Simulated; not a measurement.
# PtS2 (P-3m1) under biaxial strain in the (0001) plane, that of a and b

Wanted: the shifts of the zone-centre modes of PtS2 (P-3m1) with strain.

Calculated with an electronic-structure code; DFT PBE+D3(BJ), scalar-relativistic, plane waves, PAW; PAW set soft_1.

This is a report of a sequence of runs, with most program output left out.

### 1. Starting point

Symmetry: P-3m1, No. 164, trigonal system. Conventional cell: a = 3.543 Å, b = 3.543 Å, c = 5.039 Å, α = 90.00°, β = 90.00°, γ = 120.00°. Nearest to S lie 3 Pt at 2.34 Å. Nearest to Pt lie 6 S at 2.34 Å. Farther neighbours and most contacts between anions are not listed.

### 2. A rough relaxation first

A rough relaxation comes first, because large forces or stress need no tight tolerances yet.

Input file input.yaml:

```yaml
crystal:
  lattice:
    - [3.5432, 0.0, 0.0]
    - [-1.7716, 3.0685012107, 0.0]
    - [0.0, 0.0, 5.0388]
  atoms:
    - { symbol: S, position: [0.33333333, 0.66666667, 0.227] }
    - { symbol: S, position: [0.66666667, 0.33333333, 0.773] }
    - { symbol: Pt, position: [0.0, 0.0, 0.0] }
kpoints:
  mp_grid: { grid: [6, 6, 4] }
hamiltonian:
  xc: pbe
  dispersion: d3bj
  pseudopotentials: { kind: paw, paw: { folder: soft_1 } }
scf:
  occupations: { method: gaussian, width: 0.1 }
output:
  forces: true
  stress: true
  eigenvalues: true
relax:
  adjacent_minimum: "off"
  f_tol: 0.05
  max_steps: 80
  cell: { stress_tol: 0.5 }
```

Run with:

```sh
dft run input.yaml --threads 4 --pin off --max-ram 10240MiB --backend cpu --events-out ev --progress --plain --runs-dir out
```

It took 2.9 s on 4 threads of Arm Neoverse V1, shared host; peak memory 0.33 GiB; 9.6 s of CPU time.

Relaxation path:

```
step  energy less that of the first step (eV)  largest force component (eV/Å)  pressure (GPa)  volume (Å³)
   1                                   0.0000                          1.2926            7.80        54.78
   2                                  -0.1164                          0.2903            0.78        51.90
   3                                  -0.1359                          0.0438           -0.80        53.24
   4                                  -0.1374                          0.0102           -0.21        52.75
  5*                                  -0.1369                          0.0102           -0.22        52.75
```

Relaxation steps marked * repeat the geometry before them on a plane-wave basis chosen anew for their cell, so energy and pressure can jump there.

The run keeps the 12 symmetry operations that it works with, so distortions that break them were not tested.

```
conventional cell, symmetrised  before  after  change
                         a (Å)   3.543  3.578  +1.0 %
                         b (Å)   3.543  3.578  +1.0 %
                         c (Å)   5.039  4.758  -5.6 %
              volume (Å³/atom)   18.26  17.58  -3.7 %
```

The atoms that moved most (Å, as changes of fractional coordinates times the final cell):

```
atom     dx     dy      dz  length
  S2  0.000  0.000  -0.131   0.131
  S1  0.000  0.000   0.131   0.131
```

The relaxed structure:

```
S Pt
1.0
     3.57798    0.00000    0.00000
    -1.78899    3.09862    0.00000
     0.00000    0.00000    4.75813
S Pt
2 1
Cartesian
  0.0000 2.0657 1.2114
  1.7890 1.0329 3.5467
  0.0000 0.0000 0.0000
```

A gap read on the k-mesh alone can miss the band edges.

This step gave:

```
pressure          : -0.2158 GPa
volume per atom   : 17.58 Å³
gap on the k-mesh : 0.2084 eV
```

In this step the volume went from 18.26 to 17.58 Å³/atom.

### 3. Relaxation

The cell and atoms are relaxed, since residual forces and stress would shift the frequencies.

Input file input.yaml:

```yaml
crystal:
  lattice:
    - [3.5779774365, 0.0, 0.0]
    - [-1.7889887182, 3.0986193542, 0.0]
    - [0.0, 0.0, 4.7581335468]
  atoms:
    - { symbol: S, position: [0.3333333333, 0.6666666667, 0.2546022711] }
    - { symbol: S, position: [0.6666666667, 0.3333333333, 0.7453977289] }
    - { symbol: Pt, position: [0.0, 0.0, 0.0] }
kpoints:
  mp_grid: { grid: [12, 12, 8] }
hamiltonian:
  xc: pbe
  dispersion: d3bj
  pseudopotentials: { kind: paw, paw: { folder: soft_1 } }
scf:
  occupations: { method: gaussian, width: 0.01 }
output:
  forces: true
  stress: true
  eigenvalues: true
  write_density: true
  write_potential: true
  elf: true
  volumetric_format: npy
relax:
  adjacent_minimum: "off"
  f_tol: 0.005
  max_steps: 80
  cell: { stress_tol: 0.05 }
```

The job ended after 13 s (4 threads; peak memory 0.43 GiB; 48 s of CPU time).

The steps of the relaxation:

```
step  energy less that of the first step (eV)  largest force component (eV/Å)  pressure (GPa)  volume (Å³)
   1                                   0.0000                          0.0081           -0.28        52.75
   2                                  -0.0016                          0.0026            0.01        52.22
   3                                  -0.0022                          0.0223            0.07        51.74
   4                                  -0.0023                          0.0059           -0.02        51.84
   5                                  -0.0023                          0.0007            0.00        51.86
  6*                                  -0.0021                          0.0008            0.00        51.86
```

Relaxation steps marked * repeat the geometry before them on a plane-wave basis chosen anew for their cell, so energy and pressure can jump there.

The run keeps the 12 symmetry operations that it works with, so distortions that break them were not tested.

```
conventional cell, symmetrised  before  after  change
                         a (Å)   3.578  3.583  +0.1 %
                         b (Å)   3.578  3.583  +0.1 %
                         c (Å)   4.758  4.664  -2.0 %
              volume (Å³/atom)   17.58  17.29  -1.7 %
```

The atoms that moved most (Å, as changes of fractional coordinates times the final cell):

```
atom     dx     dy      dz  length
  S1  0.000  0.000   0.019   0.019
  S2  0.000  0.000  -0.019   0.019
```

Final coordinates:

```xyz
3
Lattice="3.5831 0.0000 0.0000 -1.7915 3.1030 0.0000 0.0000 0.0000 4.6639" Properties=species:S:1:pos:R:3 pbc="T T T"
S     0.0000    2.0687    1.2063
S     1.7915    1.0343    3.4576
Pt    0.0000    0.0000    0.0000
```

This step gave:

```yaml
pressure: 6.43e-4 GPa
volume_per_atom: 17.29 Å³
gap_on_the_k_mesh: 0.05737 eV
```

ELF in the ac plane at fractional y = 0.333, with atoms of S within 0.2 Å of it. It is the smooth field of the valence electrons, not physical close to the nuclei.

Ten even steps from '0' (0.02) to '9' (0.93), each cell a mean:
```
23332245666643
32332467767775
32223588634787
42223687200588
52113686100488
41013688523788
20001589999997
10000369999984
00100137899752
13432102455310
35654200111001
56775310000002
57876420000013
57776420000013
56665320000013
34443210000012
22332211111112
22332222333222
```
Columns run along a (3.6 Å), rows up along c (4.7 Å). Atoms in or near the plane, at fractional coordinates: S at (0.67, 0.74).

Electrostatic potential energy in the ac plane at fractional y = 0.333, with atoms of S within 0.2 Å of it. With pseudopotentials it is smooth inside the atoms' cores, unlike the true potential.

Values in eV, 18 rows by 14 columns, each cell a mean:
```
  9   6   4   5   8  10  11   9   6   4   5   8  10  11
 10   9   8   8   9  10   8   0 -10 -16 -13  -3   6  10
 11  11  11  11  11  10   4 -15 -27 -29 -29 -21  -4   8
 12  13  13  13  12   9  -2 -27 -28 -23 -26 -29 -14   4
 12  14  15  14  13   9  -4 -28 -27 -19 -22 -30 -16   4
 13  15  15  15  14  10   0 -23 -30 -27 -28 -27 -10   6
 14  15  16  16  15  13   8  -6 -19 -25 -23 -12   3  11
 15  16  16  16  15  14  12   7   1  -3  -1   5  10  13
 16  16  16  16  16  15  15  13  11  10  11  12  14  15
 15  15  15  15  15  15  15  15  15  15  15  15  15  15
 14  13  13  13  14  15  15  16  16  16  16  16  16  15
 13  12  11  11  12  14  15  16  16  16  16  16  15  14
 12  10   9   9  11  13  14  15  16  16  16  16  15  14
 11   9   8   8  10  12  14  15  16  16  16  15  15  13
 11   9   7   8  10  12  14  15  15  16  15  15  14  13
 10   7   6   7   9  11  13  15  15  15  15  15  14  12
  9   6   4   5   8  11  13  14  14  14  14  14  13  12
  8   5   2   3   7  10  12  13  13  12  12  13  13  11
```
Columns run along a (3.6 Å; values clipped at the 3rd and 97th percentile), rows up along c (4.7 Å). Atoms in or near the plane, at fractional coordinates: S at (0.67, 0.74).

Valence density in the ac plane at fractional y = 0.333, with atoms of S within 0.2 Å of it. It is the smooth field of the valence electrons, not physical close to the nuclei.

Ten even steps from '0' (0.0 e/Å³) to '9' (1.2 e/Å³), each cell a mean:
```
34543223344332
33333345677643
22222358878864
21112369634884
11001368523874
10001258867873
00000136999742
00000024566421
00000011233210
00000000010000
11111000000000
12221100000000
23432100000001
24443110000001
34543210000001
34553210000011
34553211000011
34554221111112
```
Columns run along a (3.6 Å), rows up along c (4.7 Å). Atoms in or near the plane, at fractional coordinates: S at (0.67, 0.74).

In this step the volume went from 17.58 to 17.29 Å³/atom.

### 4. Tight relaxation

Phonons need small forces and stress, so the relaxation is finished with tight tolerances on 12×12×8 k points.

input.yaml, the sections that differ from step 3:

```yaml
crystal:
  lattice:
    - [3.5830859634, 0.0, 0.0]
    - [-1.7915429817, 3.1030434682, 0.0]
    - [0.0, 0.0, 4.6639029698]
  atoms:
    - { symbol: S, position: [0.3333333333, 0.6666666667, 0.2586451416] }
    - { symbol: S, position: [0.6666666667, 0.3333333333, 0.7413548584] }
    - { symbol: Pt, position: [0.0, 0.0, 0.0] }
output:
  forces: true
  stress: true
  eigenvalues: true
relax:
  adjacent_minimum: "off"
  f_tol: 0.001
  max_steps: 60
  cell: { stress_tol: 0.01 }
# kpoints, hamiltonian, scf: as in step 3
```

Wall time 4.8 s (4 threads); peak memory 0.42 GiB.

Little changed from the start: no atom moved by 0.005 Å and no cell edge by 0.1 %.

The largest force component left is 0.77 meV/Å and the pressure is 0.001 GPa, within the tolerances set. The cell now holds 17.29 Å³/atom.

### 5. Zone-centre response at rest

Phonons follow from the second derivative of the energy, found here by linear response.

The modes at rest are the reference of the series.

Edit input.yaml of step 4 so:

```diff
@@ -18,9 +18,4 @@
 output:
-  forces: true
-  stress: true
   eigenvalues: true
-relax:
-  adjacent_minimum: "off"
-  f_tol: 0.001
-  max_steps: 60
-  cell: { stress_tol: 0.01 }
+phonons:
+  method: dfpt
```

Run time: 33 s. Hardware: 4 threads; peak memory 1.1 GiB; 2 min of CPU time.

This step gave:

* sum-rule residual before enforcement: 2.15e-5 eV/Å²
* point group: -3m
* highest optical mode at the zone centre (no LO-TO term): 331.7 cm⁻¹
* lowest optical zone-centre mode: 294.2 cm⁻¹

Without the LO-TO term. Patterns of degenerate modes are one choice out of their space. Modes at Γ, with each element's share of the kinetic energy:

```
mode  frequency (cm⁻¹)  symmetry  S %  Pt %
   1               0.0  acoustic   25    75
   2               0.0  acoustic   25    75
   3               0.0  acoustic   25    75
   4             294.2        Eg  100     0
   5             294.2        Eg  100     0
   6             303.1        Eu   75    25
   7             303.1        Eu   75    25
   8             320.2       A2u   75    25
   9             331.7       A1g  100     0
```

Displacements in mode 4 (294.2 cm⁻¹), the largest set to 1:
```
S1   0.02  1.00  0.00
S2  -0.02 -1.00  0.00
Pt3  0.00  0.00  0.00
```

Displacements in mode 8 (320.2 cm⁻¹), the largest set to 1:
```
S1   0.00  0.00  1.00
S2   0.00  0.00  1.00
Pt3  0.00  0.00 -0.33
```

Before it was imposed, the acoustic sum rule was missed by 2.2e-5 eV/Å². Small misses are needed for a sound result but don't prove that mesh and cutoff are converged. The lowest optical mode is real, 294 cm⁻¹.

### 6. A member of the series: biaxial strain of +4 % in the (0001) plane, that of a and b

The cell takes a biaxial strain of +4 % in the (0001) plane, that of a and b. The strained lengths are held, while the rest of the cell and the atoms relax.

input.yaml, the sections that differ from step 5:

```yaml
crystal:
  lattice:
    - [3.7264094019, 0.0, 0.0]
    - [-1.8632047009, 3.227165207, 0.0]
    - [0.0, 0.0, 4.4744804069]
  atoms:
    - { symbol: S, position: [0.3333333333, 0.6666666667, 0.2569403069] }
    - { symbol: S, position: [0.6666666667, 0.3333333333, 0.7430596931] }
    - { symbol: Pt, position: [0.0, 0.0, 0.0] }
output:
  forces: true
  stress: true
  eigenvalues: true
relax:
  adjacent_minimum: "off"
  f_tol: 0.001
  max_steps: 60
  cell: { stress_tol: 0.01, fix: [a, b, gamma] }
# kpoints, hamiltonian, scf: as in step 5
# phonons: removed
```

It took 14 s on 4 threads; peak memory 0.44 GiB.

Relaxation path:

```
step  energy less that of the first step (eV)  largest force component (eV/Å)  pressure (GPa)  volume (Å³)
   1                                   0.0000                          0.1748           -7.39        53.81
   2                                  -0.0038                          0.0660           -5.91        53.29
   3                                  -0.0043                          0.0098           -6.13        53.15
   4                                  -0.0044                          0.0018           -6.14        53.06
   5                                  -0.0044                          0.0014           -6.12        53.06
   6                                  -0.0044                          0.0000           -6.13        53.06
  7*                                  -0.0042                          0.0000           -6.13        53.06
```

Relaxation steps marked * repeat the geometry before them on a plane-wave basis chosen anew for their cell, so energy and pressure can jump there.

Forces are held to the 12 operations that the run works with; a distortion that breaks them can't arise in this run.

```
conventional cell, symmetrised  before  after  change
                         a (Å)   3.726  3.726  -0.0 %
                         b (Å)   3.726  3.726  -0.0 %
                         c (Å)   4.474  4.412  -1.4 %
              volume (Å³/atom)   17.94  17.69  -1.4 %
```

Final coordinates:

```xyz
3
Lattice="3.7264 0.0000 0.0000 -1.8632 3.2272 0.0000 0.0000 0.0000 4.4124" Properties=species:S:1:pos:R:3 pbc="T T T"
S     0.0000    2.1514    1.1314
S     1.8632    1.0757    3.2809
Pt    0.0000    0.0000    0.0000
```

Numbers from this step:

```
pressure          : -6.131 GPa
volume per atom   : 17.69 Å³
gap on the k-mesh : 0 eV
```

The largest force component left is 0.043 meV/Å.

### 7. Zone-centre modes of the member: biaxial strain of +4 % in the (0001) plane, that of a and b

The zone-centre modes follow for biaxial strain of +4 % in the (0001) plane, that of a and b.

input.yaml, the sections that differ from step 6:

```yaml
crystal:
  lattice:
    - [3.7264094019, 0.0, 0.0]
    - [-1.8632047009, 3.227165207, 0.0]
    - [0.0, 0.0, 4.4123526217]
  atoms:
    - { symbol: S, position: [0.3333333333, 0.6666666667, 0.2564208691] }
    - { symbol: S, position: [0.6666666667, 0.3333333333, 0.7435791309] }
    - { symbol: Pt, position: [0.0, 0.0, 0.0] }
output:
  eigenvalues: true
phonons:
  method: dfpt
# kpoints, hamiltonian, scf: as in step 6
# relax: removed
```

It took 38 s on 4 threads; peak memory 1.1 GiB; 2.4 min of CPU time.

Numbers from this step:

| Quantity | Value |
| --- | --- |
| sum-rule residual before enforcement | 6.82e-5 eV/Å² |
| highest optical mode at the zone centre (no LO-TO term) | 311.8 cm⁻¹ |
| lowest optical zone-centre mode | 272.2 cm⁻¹ |

Without the LO-TO term. Patterns of degenerate modes are one choice out of their space. The modes at Γ (shares of kinetic energy by element, %):

```
mode  frequency (cm⁻¹)  symmetry  S %  Pt %
   1               0.0  acoustic   25    75
   2               0.0  acoustic   25    75
   3               0.0  acoustic   25    75
   4             272.2        Eu   75    25
   5             272.2        Eu   75    25
   6             274.7        Eg  100     0
   7             274.7        Eg  100     0
   8             306.9       A2u   75    25
   9             311.8       A1g  100     0
```

The lowest optical mode is real, 272 cm⁻¹, and the highest lies at 311.8 cm⁻¹.

For the highest optical mode at the zone centre (no LO-TO term), step 5 gave 332 cm⁻¹; this run, with strain 4 %, gives 312 cm⁻¹ (-6 %).

### 8. A member of the series: biaxial strain of -4 % in the (0001) plane, that of a and b

The cell takes a biaxial strain of -4 % in the (0001) plane, that of a and b. The strained lengths are held, while the rest of the cell and the atoms relax.

input.yaml, the sections that differ from step 7:

```yaml
crystal:
  lattice:
    - [3.4397625248, 0.0, 0.0]
    - [-1.7198812624, 2.9789217294, 0.0]
    - [0.0, 0.0, 4.9480334084]
  atoms:
    - { symbol: S, position: [0.3333333333, 0.6666666667, 0.2562851277] }
    - { symbol: S, position: [0.6666666667, 0.3333333333, 0.7437148723] }
    - { symbol: Pt, position: [0.0, 0.0, 0.0] }
output:
  forces: true
  stress: true
  eigenvalues: true
relax:
  adjacent_minimum: "off"
  f_tol: 0.001
  max_steps: 60
  cell: { stress_tol: 0.01, fix: [a, b, gamma] }
# kpoints, hamiltonian, scf: as in step 7
# phonons: removed
```

Wall time 11 s (4 threads); peak memory 0.43 GiB; 41 s of CPU time.

The steps of the relaxation:

```
step  energy less that of the first step (eV)  largest force component (eV/Å)  pressure (GPa)  volume (Å³)
   1                                   0.0000                          0.2658            8.85        50.70
   2                                  -0.0066                          0.0374            6.54        51.24
   3                                  -0.0073                          0.0160            6.39        51.62
   4                                  -0.0074                          0.0021            6.20        52.03
   5                                  -0.0074                          0.0001            6.17        52.05
  6*                                  -0.0079                          0.0001            6.17        52.05
```

Relaxation steps marked * repeat the geometry before them on a plane-wave basis chosen anew for their cell, so energy and pressure can jump there.

Forces are held to the 12 operations that the run works with; a distortion that breaks them can't arise in this run.

```
conventional cell, symmetrised  before  after  change
                         a (Å)   3.440  3.440  +0.0 %
                         b (Å)   3.440  3.440  +0.0 %
                         c (Å)   4.948  5.080  +2.7 %
              volume (Å³/atom)   16.90  17.35  +2.7 %
```

The atoms that moved most (Å, as changes of fractional coordinates times the final cell):

```
atom     dx     dy      dz  length
  S2  0.000  0.000   0.012   0.012
  S1  0.000  0.000  -0.012   0.012
```

The relaxed structure:

```xyz
3
Lattice="3.4398 0.0000 0.0000 -1.7199 2.9789 0.0000 0.0000 0.0000 5.0798" Properties=species:S:1:pos:R:3 pbc="T T T"
S     0.0000    1.9859    1.2903
S     1.7199    0.9930    3.7895
Pt    0.0000    0.0000    0.0000
```

This step gave:

```
pressure          : 6.167 GPa
gap on the k-mesh : 0.6434 eV
volume per atom   : 17.35 Å³
```

The largest force component left is 0.14 meV/Å.

(Part 1 of 2 ends here.)

[Logs are printed without paths, hosts, clocks, repeated set-up lines and the standing remarks that a program may print on its own settings, such as how far it seeks lower states.]

[Hosts, paths, dates, database ids (printed as entryN), source tags and the programs' standing remarks are cut or masked in the printed files.]
